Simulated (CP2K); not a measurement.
## Near-edge X-ray absorption of isobutane by TDDFT

Where do the core excitations of isobutane lie (C K edge), and which settings decide that?

Calculated with CP2K 2026.2; linear-response TDDFT with core-valence separation, all-electron GAPW.

### Step 1. The structure

Bond lengths: C1–C2 1.527 Å, C2–C3 1.527 Å, C2–C4 1.527 Å, C1–H5 1.095 Å, C1–H6 1.095 Å, C1–H7 1.095 Å, C2–H8 1.097 Å, C3–H9 1.095 Å, C3–H10 1.095 Å, C3–H11 1.095 Å, C4–H12 1.095 Å, C4–H13 1.095 Å, C4–H14 1.095 Å. Angles: C1–C2–C3 110.6°, C1–C2–C4 110.6°, C1–C2–H8 108.3°, C3–C2–C4 110.6°, C3–C2–H8 108.3°, C4–C2–H8 108.3°, C2–C1–H5 110.8°, C2–C1–H6 111.3°, C2–C1–H7 110.8°, H5–C1–H6 108.0°, H5–C1–H7 107.8°, H6–C1–H7 108.0°, C2–C3–H9 110.8°, C2–C3–H10 111.3°.

### Step 2. Relaxing the start structure

The start structure is a rough guess, built from the bonding pattern.

Input file run.inp:

```
&GLOBAL
  PROJECT mol
  RUN_TYPE GEO_OPT
  PRINT_LEVEL LOW
  PREFERRED_DIAG_LIBRARY SCALAPACK
&END GLOBAL
&MOTION
  &GEO_OPT
    OPTIMIZER BFGS
    MAX_ITER 60
    MAX_FORCE 6.0E-4
    MAX_DR 6.0E-3
    RMS_DR 3.0E-3
  &END GEO_OPT
&END MOTION
&FORCE_EVAL
  &DFT
    BASIS_SET_FILE_NAME BASIS_MOLOPT_UZH
    POTENTIAL_FILE_NAME POTENTIAL_UZH
    CHARGE 0
    &MGRID
      CUTOFF 320
      REL_CUTOFF 40
    &END MGRID
    &SCF
      EPS_SCF 1.0E-6
      MAX_SCF 60
    &END SCF
    &XC
      &XC_FUNCTIONAL PBE
      &END XC_FUNCTIONAL
    &END XC
  &END DFT
  &SUBSYS
    &CELL
      ABC 12 12 12
      PERIODIC XYZ
    &END CELL
    &TOPOLOGY
      &CENTER_COORDINATES
      &END CENTER_COORDINATES
    &END TOPOLOGY
    &COORD
      C    -0.036000    1.365400   -0.490400
      C     0.029400    0.120300    0.391300
      C     1.262400   -0.714100    0.051500
      C    -1.241300   -0.712800    0.239100
      H     0.861100    1.980200   -0.361800
      H    -0.115600    1.099700   -1.550100
      H    -0.903400    1.981100   -0.229700
      H     0.107900    0.441900    1.437100
      H     2.177600   -0.128200    0.187600
      H     1.234400   -1.062200   -0.986700
      H     1.328100   -1.592800    0.701700
      H    -1.210400   -1.591500    0.891900
      H    -2.125400   -0.126000    0.510000
      H    -1.368700   -1.060900   -0.791600
    &END COORD
    &KIND C
      BASIS_SET TZV2P-MOLOPT-PBE-GTH-q4
      POTENTIAL GTH-PBE-q4
    &END KIND
    &KIND H
      BASIS_SET TZV2P-MOLOPT-PBE-GTH-q1
      POTENTIAL GTH-PBE-q1
    &END KIND
  &END SUBSYS
&END FORCE_EVAL
```

Command:

```sh
> OMP_NUM_THREADS=2 cp2k.psmp -i run.inp -o run.out
```

Numbers of over 12 decimals in the logs are rounded to 6 here.

The log of the run:

```text
 [... set-up and first SCF ...]
    13 DIIS/Diag.  0.17E-06    1.3     0.00000035       -28.7202063444 -9.66E-13
  *** SCF run converged in    13 steps ***
  Electronic density on regular grids:        -26.0000000000       -0.0000000000
  Core density on regular grids:               25.9999999980       -0.0000000020
  Total charge density on r-space grids:       -0.0000000020
  Total charge density g-space grids:          -0.0000000020
  Overlap energy of the core charge distribution:               2.80923e-06
[...]
Total charge density on r-space grids:       -0.0000000021
  Total charge density g-space grids:          -0.0000000021
  Overlap energy of the core charge distribution:               2.43738e-06
  Self energy of the core charge distribution:                -67.389898
  Core Hamiltonian energy:                                     21.771483
  Hartree energy:                                              27.497834
  Exchange-correlation energy:                                -10.600046
  Total energy:                                               -28.720624
 ENERGY| Total FORCE_EVAL ( QS ) energy [hartree]            -28.720624
```

Run time: 72 s. Hardware: 2 threads of Arm Neoverse V1, shared host; peak memory 0.99 GiB.

The optimisation converged. Bond lengths (Å): C1–C2 1.532, C2–C3 1.532, C2–C4 1.533, C–H 1.100 to 1.104.

### Step 3. C K edge, PBEh(45%), aug-cc-pVDZ

One atom of each bonding pattern is excited: C1 (bonded to C and 3 H), counted 3 times and C2 (bonded to 3 C and H).

Input file run.inp:

```
&GLOBAL
  PROJECT mol
  RUN_TYPE ENERGY
  PRINT_LEVEL LOW
  PREFERRED_DIAG_LIBRARY SCALAPACK
&END GLOBAL
&FORCE_EVAL
  &DFT
    BASIS_SET_FILE_NAME EMSL_BASIS_SETS
    POTENTIAL_FILE_NAME POTENTIAL
    AUTO_BASIS RI_XAS MEDIUM
    CHARGE 0
    &MGRID
      CUTOFF 300
      REL_CUTOFF 50
      NGRIDS 5
    &END MGRID
    &QS
      METHOD GAPW
    &END QS
    &POISSON
      PERIODIC NONE
      PSOLVER WAVELET
    &END POISSON
    &SCF
      SCF_GUESS ATOMIC
      EPS_SCF 1.0E-07
      MAX_SCF 60
    &END SCF
    &XC
      &XC_FUNCTIONAL
        &HYB_GGA_XC_PBEH
          _BETA 0.45
        &END HYB_GGA_XC_PBEH
      &END XC_FUNCTIONAL
      &HF
        FRACTION 0.45
        &MEMORY
          MAX_MEMORY 6000
        &END MEMORY
      &END HF
    &END XC
    &XAS_TDP
      &DONOR_STATES
        DEFINE_EXCITED BY_INDEX
        ATOM_LIST 1 2
        STATE_TYPES 1s 1s
        N_SEARCH 4
        LOCALIZE
      &END DONOR_STATES
      TAMM_DANCOFF T
      N_EXCITED 30
      GRID C 150 200
      &KERNEL
        RI_REGION 3
        &XC_FUNCTIONAL
          &HYB_GGA_XC_PBEH
            _BETA 0.45
          &END HYB_GGA_XC_PBEH
        &END XC_FUNCTIONAL
        &EXACT_EXCHANGE
          FRACTION 0.45
        &END EXACT_EXCHANGE
      &END KERNEL
    &END XAS_TDP
    &LOCALIZE
    &END LOCALIZE
  &END DFT
  &SUBSYS
    &CELL
      ABC 13 13 13
      PERIODIC NONE
    &END CELL
    &TOPOLOGY
      &CENTER_COORDINATES
      &END CENTER_COORDINATES
    &END TOPOLOGY
    &COORD
      C    -0.035165    1.375671   -0.487376
      C     0.028962    0.119305    0.387347
      C     1.269896   -0.716932    0.057819
      C    -1.248539   -0.715395    0.246202
      H     0.865892    1.994517   -0.368635
      H    -0.115285    1.103526   -1.552005
      H    -0.908055    1.995379   -0.235941
      H     0.108000    0.442786    1.439716
      H     2.192720   -0.132659    0.185425
      H     1.237412   -1.064483   -0.987152
      H     1.338893   -1.605047    0.702373
      H    -1.221234   -1.603395    0.894080
      H    -2.141326   -0.130192    0.509996
      H    -1.372170   -1.063080   -0.791846
    &END COORD
    &KIND C
      BASIS_SET aug-cc-pVDZ
      POTENTIAL ALL
    &END KIND
    &KIND H
      BASIS_SET aug-cc-pVDZ
      POTENTIAL ALL
    &END KIND
  &END SUBSYS
&END FORCE_EVAL
```

The log of the run:

```text
[banner, memory and clock lines left out]
 [... set-up lines ...]
 [... banner ...]
 TOTAL NUMBERS AND MAXIMUM NUMBERS
  Total number of            - Atomic kinds:                                   2
                             - Atoms:                                         14
                             - Shell sets:                                    82
                             - Shells:                                        86
                             - Primitive Cartesian functions:                138
                             - Cartesian basis functions:                    190
                             - Spherical basis functions:                    182
  Maximum angular momentum of the orbital basis functions:                     2
 SCF PARAMETERS         Density guess:                                    ATOMIC
                        max_scf:                                              60
                        max_scf_history:                                       0
                        max_diis:                                              4
                        eps_scf:                                        1.00E-07
                        eps_scf_history:                                0.00E+00
                        eps_diis:                                       1.00E-01
                        eps_eigval:                                     1.00E-05
                        level_shift [a.u.]:                             0.000000
                        Mixing method:                           DIRECT_P_MIXING
                        No outer SCF
 Extrapolation method: initial_guess
 Number of electrons:                                                         34
 Number of occupied orbitals:                                                 17
 Number of molecular orbitals:                                                17
 Number of orbital functions:                                                182
 Number of independent orbital functions:                                    182
 SCF WAVEFUNCTION OPTIMIZATION
  Step     Update method      Time    Convergence         Total energy    Change
     1 P_Mix/Diag. 0.40E+00   14.1     0.95265970      -159.2921430510 -1.59E+02
     2 P_Mix/Diag. 0.40E+00    3.5     0.48586991      -158.7064162620  5.86E-01
     3 P_Mix/Diag. 0.40E+00    3.5     0.23867745      -158.4714968493  2.35E-01
     4 P_Mix/Diag. 0.40E+00    3.4     0.11318241      -158.3761906730  9.53E-02
     5 P_Mix/Diag. 0.40E+00    3.5     0.06994998      -158.3359264766  4.03E-02
     6 DIIS/Diag.  0.38E-02    3.5     0.04562599      -158.3180118780  1.79E-02
     7 DIIS/Diag.  0.41E-03    3.5     0.00156343      -158.3003368519  1.77E-02
     8 DIIS/Diag.  0.25E-03    3.5     0.00098254      -158.3003373614 -5.09E-07
     9 DIIS/Diag.  0.93E-04    3.5     0.00058138      -158.3003374187 -5.74E-08
    10 DIIS/Diag.  0.40E-04    3.5     0.00021095      -158.3003374374 -1.87E-08
    11 DIIS/Diag.  0.76E-05    3.4     0.00000671      -158.3003374440 -6.55E-09
    12 DIIS/Diag.  0.59E-06    3.5     0.00000243      -158.3003374441 -1.31E-10
    13 DIIS/Diag.  0.24E-06    3.5     0.00000024      -158.3003374441 -1.76E-12
    14 DIIS/Diag.  0.12E-06    3.5     0.00000010      -158.3003374441  1.71E-13
    15 DIIS/Diag.  0.46E-07    3.5     0.00000002      -158.3003374441 -1.42E-13
  *** SCF run converged in    15 steps ***
  Electronic density on regular grids:        -26.4643647382        7.5356352618
  Core density on regular grids:               34.0000000000       -0.0000000000
  Hard and soft densities (Lebedev):         -188.7134558558     -181.1778203526
  Total Rho_soft + Rho1_hard - Rho1_soft      -34.0000002413
  Total charge density (r-space):              -0.0000002413
  Total Rho_soft + Rho0_soft (g-space):        -0.0000003048
  Overlap energy of the core charge distribution:               6.82336e-06
  Self energy of the core charge distribution:               -130.555726
  Core Hamiltonian energy:                                    -24.315895
  Hartree energy:                                              53.099376
  Exchange-correlation energy:                                 -6.431673
  Hartree-Fock Exchange energy:                               -10.926346
  GAPW| Exc from hard and soft atomic rho1:                    -7.917059
  GAPW| local Eh = 1 center integrals:                        -31.253023
  Total energy:                                              -158.300337
  !===========================================================================!
  !                              XAS TDP                                      !
  !    Starting TDDFPT driven X-rays absorption spectroscopy calculations     !
  !===========================================================================!
  # Create and initialize the XAS_TDP environment
 LOCALIZE| The spread relative to a set of orbitals is computed
 LOCALIZE| Orbitals to be localized: Those with index between          1 and        4
 LOCALIZE| Spread defined by the Berry phase operator
 LOCALIZE| Optimal unitary transformation generated by Jacobi algorithm
  XAS_TDP| Reference calculation: Restricted Closed-Shell Kohn-Sham
  XAS_TDP| Tamm-Dancoff Approximation (TDA): On
  XAS_TDP| Transition Dipole Representation: VELOCITY
  XAS_TDP| EPS_PGF_XAS: 1.0E-05 (= EPS_PGF_ORB)
  XAS_TDP| EPS_FILTER: 1.0E-10
  XAS_TDP| Radial Grid(s) Info: Kind,  na,  nr
                                   C, 150, 200
  XAS_TDP| RI Region's Radius:  3.00 Ang
  XAS_TDP| XC Kernel Functional(s) used for the kernel:
 [... set-up lines ...]
  XAS_TDP| Exact Exchange Kernel: Yes
  EXACT_EXCHANGE| Scale: 0.450
  EXACT_EXCHANGE| Potential : Coulomb
  EXACT_EXCHANGE| EPS_SCREENING: 1.0E-08
  XAS_TDP| Overlap matrix occupation:  1.00
  # Localizing core orbitals for better identification
    Spread Functional     sum_in -w_i ln(|z_in|^2)    sum_in w_i(1-|z_in|^2)
                          sum_in w_i(1-|z_in|^2)/n
    Initial Spread (Berry) :                16.0176023300       14.6787656210
                                             3.6696914052
    Localization by iterative Jacobi rotation
    Localization  for spin   1 converged in      3 iterations
    Spread Functional     sum_in -w_i ln(|z_in|^2)    sum_in w_i(1-|z_in|^2)
                          sum_in w_i(1-|z_in|^2)/n
    Total Spread (Berry) :                   0.3936754504        0.3932533360
                                             0.0983133340
  # Diagonalize localized MOs wrt the KS matrix in the subspace of each excited
    atom for better donor state identification.
  # Assign the relevant subset of the    4  lowest energy MOs to excited atoms
                    Associated    Associated        Distance to   MO spread (Ang^2)
  Spin  MO index    atom index     atom kind    MO center (Ang)   -w_i ln(|z_ij|^2)
     1         1             2             C          5.656E-06           2.755E-02
     1         2             1             C          2.483E-05           2.756E-02
  # Integrating the xc kernel on the atomic grids ...
      Excited atom, natoms in RI_REGION:
                 1                   12
                 2                   14
  # Computing the RI 3-center Coulomb integrals ...
  # Computing the RI 3-center Exchange integrals for batch    1(/   1) of 2 atoms of kind: C
  # Start of calculations for donor state of type 1s for atom   1 of kind C
    The following localized MO(s) have been associated with the donor state(s)
    based on the overlap with the components of a minimal STO basis:
                                             Spin   MO index     overlap(sum)
                                                1          2          0.99028
    The next best overlap for spin 1 is 0.00000 for MO with index    1
    Mulliken population analysis retricted to the associated MO(s) yields:
                                                  Spin  MO index     charge
                                                     1         2      0.990
    Calculations done:
    First singlet XAS excitation energy (eV):                283.441906
  # Start of calculations for donor state of type 1s for atom   2 of kind C
    The following localized MO(s) have been associated with the donor state(s)
    based on the overlap with the components of a minimal STO basis:
                                             Spin   MO index     overlap(sum)
                                                1          1          0.98851
    The next best overlap for spin 1 is 0.00000 for MO with index    1
    Mulliken population analysis retricted to the associated MO(s) yields:
                                                  Spin  MO index     charge
                                                     1         1      0.988
    Calculations done:
    First singlet XAS excitation energy (eV):                283.964785
  !===========================================================================!
  !     End of TDDFPT driven X-rays absorption spectroscopy calculations      !
  !===========================================================================!
 ENERGY| Total FORCE_EVAL ( QS ) energy [hartree]           -158.300337
```

Elapsed: 74 s, on 2 threads; peak memory 1.9 GiB.

182 basis functions. The leading line of an atom is its first one with 35 % of the strongest within 2.5 eV of its lowest line over the strength cut. The first lines with a strength over 0.0015, states within 0.01 eV together:

| atom | energy (eV) | states | strength, one atom |
| --- | --- | --- | --- |
| C1 (bonded to C and 3 H), 3 alike | 283.44 | 1 | 0.0064 |
|  | 284.15 | 1 | 0.0150 |
|  | 284.24 | 1 | 0.0180 |
|  | 285.04 | 1 | 0.0055 |
|  | 285.10 | 1 | 0.0046 |
|  | 285.27 | 1 | 0.0030 |
|  | 285.54 | 1 | 0.0016 |
| C2 (bonded to 3 C and H) | 283.96 | 1 | 0.0121 |
|  | 284.81 | 1 | 0.0020 |
|  | 285.06 | 2 | 0.0044 |
|  | 285.66 | 2 | 0.0110 |
|  | 286.36 | 1 | 0.0050 |
|  | 286.75 | 1 | 0.0166 |
|  | 286.83 | 3 | 0.0094 |

On this uncorrected scale the thresholds (GW2X ionisation energy less its shift, from the run below) lie at C1 285.4 and C2 285.9 eV; lines above them are discretised continuum.

Broadened with Gaussians of full width 0.5 eV, alike atoms added (oscillator strength per eV; rows of zeros left out):

| E (eV) | sum | C1 | C2 |
| --- | --- | --- | --- |
| 283.00 | 0.004 | 0.004 | 0.000 |
| 283.25 | 0.024 | 0.024 | 0.000 |
| 283.50 | 0.038 | 0.036 | 0.002 |
| 283.75 | 0.047 | 0.034 | 0.014 |
| 284.00 | 0.142 | 0.120 | 0.022 |
| 284.25 | 0.189 | 0.180 | 0.009 |
| 284.50 | 0.082 | 0.079 | 0.003 |
| 284.75 | 0.039 | 0.032 | 0.007 |
| 285.00 | 0.073 | 0.063 | 0.011 |
| 285.25 | 0.070 | 0.060 | 0.009 |
| 285.50 | 0.052 | 0.034 | 0.017 |
| 285.75 | 0.052 | 0.032 | 0.020 |
| 286.00 | 0.052 | 0.043 | 0.008 |
| 286.25 | 0.097 | 0.086 | 0.011 |
| 286.50 | 0.132 | 0.104 | 0.028 |
| 286.75 | 0.161 | 0.110 | 0.050 |
| 287.00 | 0.137 | 0.090 | 0.047 |
| 287.25 | 0.110 | 0.050 | 0.060 |
| 287.50 | 0.113 | 0.069 | 0.044 |
| 287.75 | 0.102 | 0.085 | 0.017 |
| 288.00 | 0.055 | 0.039 | 0.015 |
| 288.25 | 0.036 | 0.027 | 0.009 |
| 288.50 | 0.053 | 0.050 | 0.003 |
| 288.75 | 0.088 | 0.079 | 0.009 |
| 289.00 | 0.089 | 0.055 | 0.033 |
| 289.25 | 0.081 | 0.028 | 0.053 |

### Step 4. GW2X correction, C K edge

Changed: GW2X switched on. The orbitals of the earlier run with this functional and basis are copied in, so most of the SCF is skipped.

Changes to run.inp since step 3:

```diff
@@ -25,3 +25,3 @@
     &SCF
-      SCF_GUESS ATOMIC
+      SCF_GUESS RESTART
       EPS_SCF 1.0E-07
@@ -64,2 +64,4 @@
       &END KERNEL
+      &GW2X
+      &END GW2X
     &END XAS_TDP
```

The log of the run:

```text
 [... SCF ...]
 Total energy:                                              -158.300337
 [...]
  # Start of calculations for donor state of type 1s for atom   1 of kind C
    The following localized MO(s) have been associated with the donor state(s)
    based on the overlap with the components of a minimal STO basis:
                                             Spin   MO index     overlap(sum)
                                                1          2          0.99028
    The next best overlap for spin 1 is 0.00000 for MO with index    1
    Mulliken population analysis retricted to the associated MO(s) yields:
                                                  Spin  MO index     charge
                                                     1         2      0.990
    - GW2X correction for donor MO with spin  1 and MO index    2:
                             iteration                convergence (eV)
                                     1                       11.413521
                                     2                        1.397154
                                     3                        0.010035
                                     4                        0.000000
      Final GW2X shift for this donor MO (eV):   6.269981
    Calculations done:
    First singlet XAS excitation energy (eV):                289.711887
    Ionization potentials for XPS (GW2X):                    291.654250
  # Start of calculations for donor state of type 1s for atom   2 of kind C
    The following localized MO(s) have been associated with the donor state(s)
    based on the overlap with the components of a minimal STO basis:
                                             Spin   MO index     overlap(sum)
                                                1          1          0.98851
    The next best overlap for spin 1 is 0.00000 for MO with index    1
    Mulliken population analysis retricted to the associated MO(s) yields:
                                                  Spin  MO index     charge
                                                     1         1      0.988
    - GW2X correction for donor MO with spin  1 and MO index    1:
                             iteration                convergence (eV)
                                     1                       11.750355
                                     2                        1.483524
                                     3                        0.011277
                                     4                        0.000001
      Final GW2X shift for this donor MO (eV):   5.838665
    Calculations done:
    First singlet XAS excitation energy (eV):                289.803451
    Ionization potentials for XPS (GW2X):                    291.703897
  !===========================================================================!
  !     End of TDDFPT driven X-rays absorption spectroscopy calculations      !
  !===========================================================================!
 ENERGY| Total FORCE_EVAL ( QS ) energy [hartree]           -157.306028
```

Run time: 28 s. Hardware: 2 threads; peak memory 1.9 GiB.

The closing ENERGY line (-157.306 Ha) differs from the SCF total energy (-158.300 Ha); it is printed after the GW2X step and isn't used here.

Against PBEh(45%) in aug-cc-pVDZ, the leading lines move by +6.27 eV (C1, to 289.71) and +5.84 eV (C2, to 289.80).

| atom | GW2X shift (eV) | core ionisation energy (eV) | leading line (eV) | term value (eV) |
| --- | --- | --- | --- | --- |
| C1 | 6.27 | 291.65 | 289.71 | 1.94 |
| C2 | 5.84 | 291.70 | 289.80 | 1.90 |

[end of part 1 of 2]

[Banner, clock and machine lines of the logs are left out without a mark of their own.]

[Logs are printed without paths, hosts, clocks, repeated set-up lines and the standing remarks that a program may print on its own settings, such as how far it seeks lower states.]

[Hosts, paths, dates, database ids (printed as entryN), source tags and the programs' standing remarks are cut or masked in the printed files.]
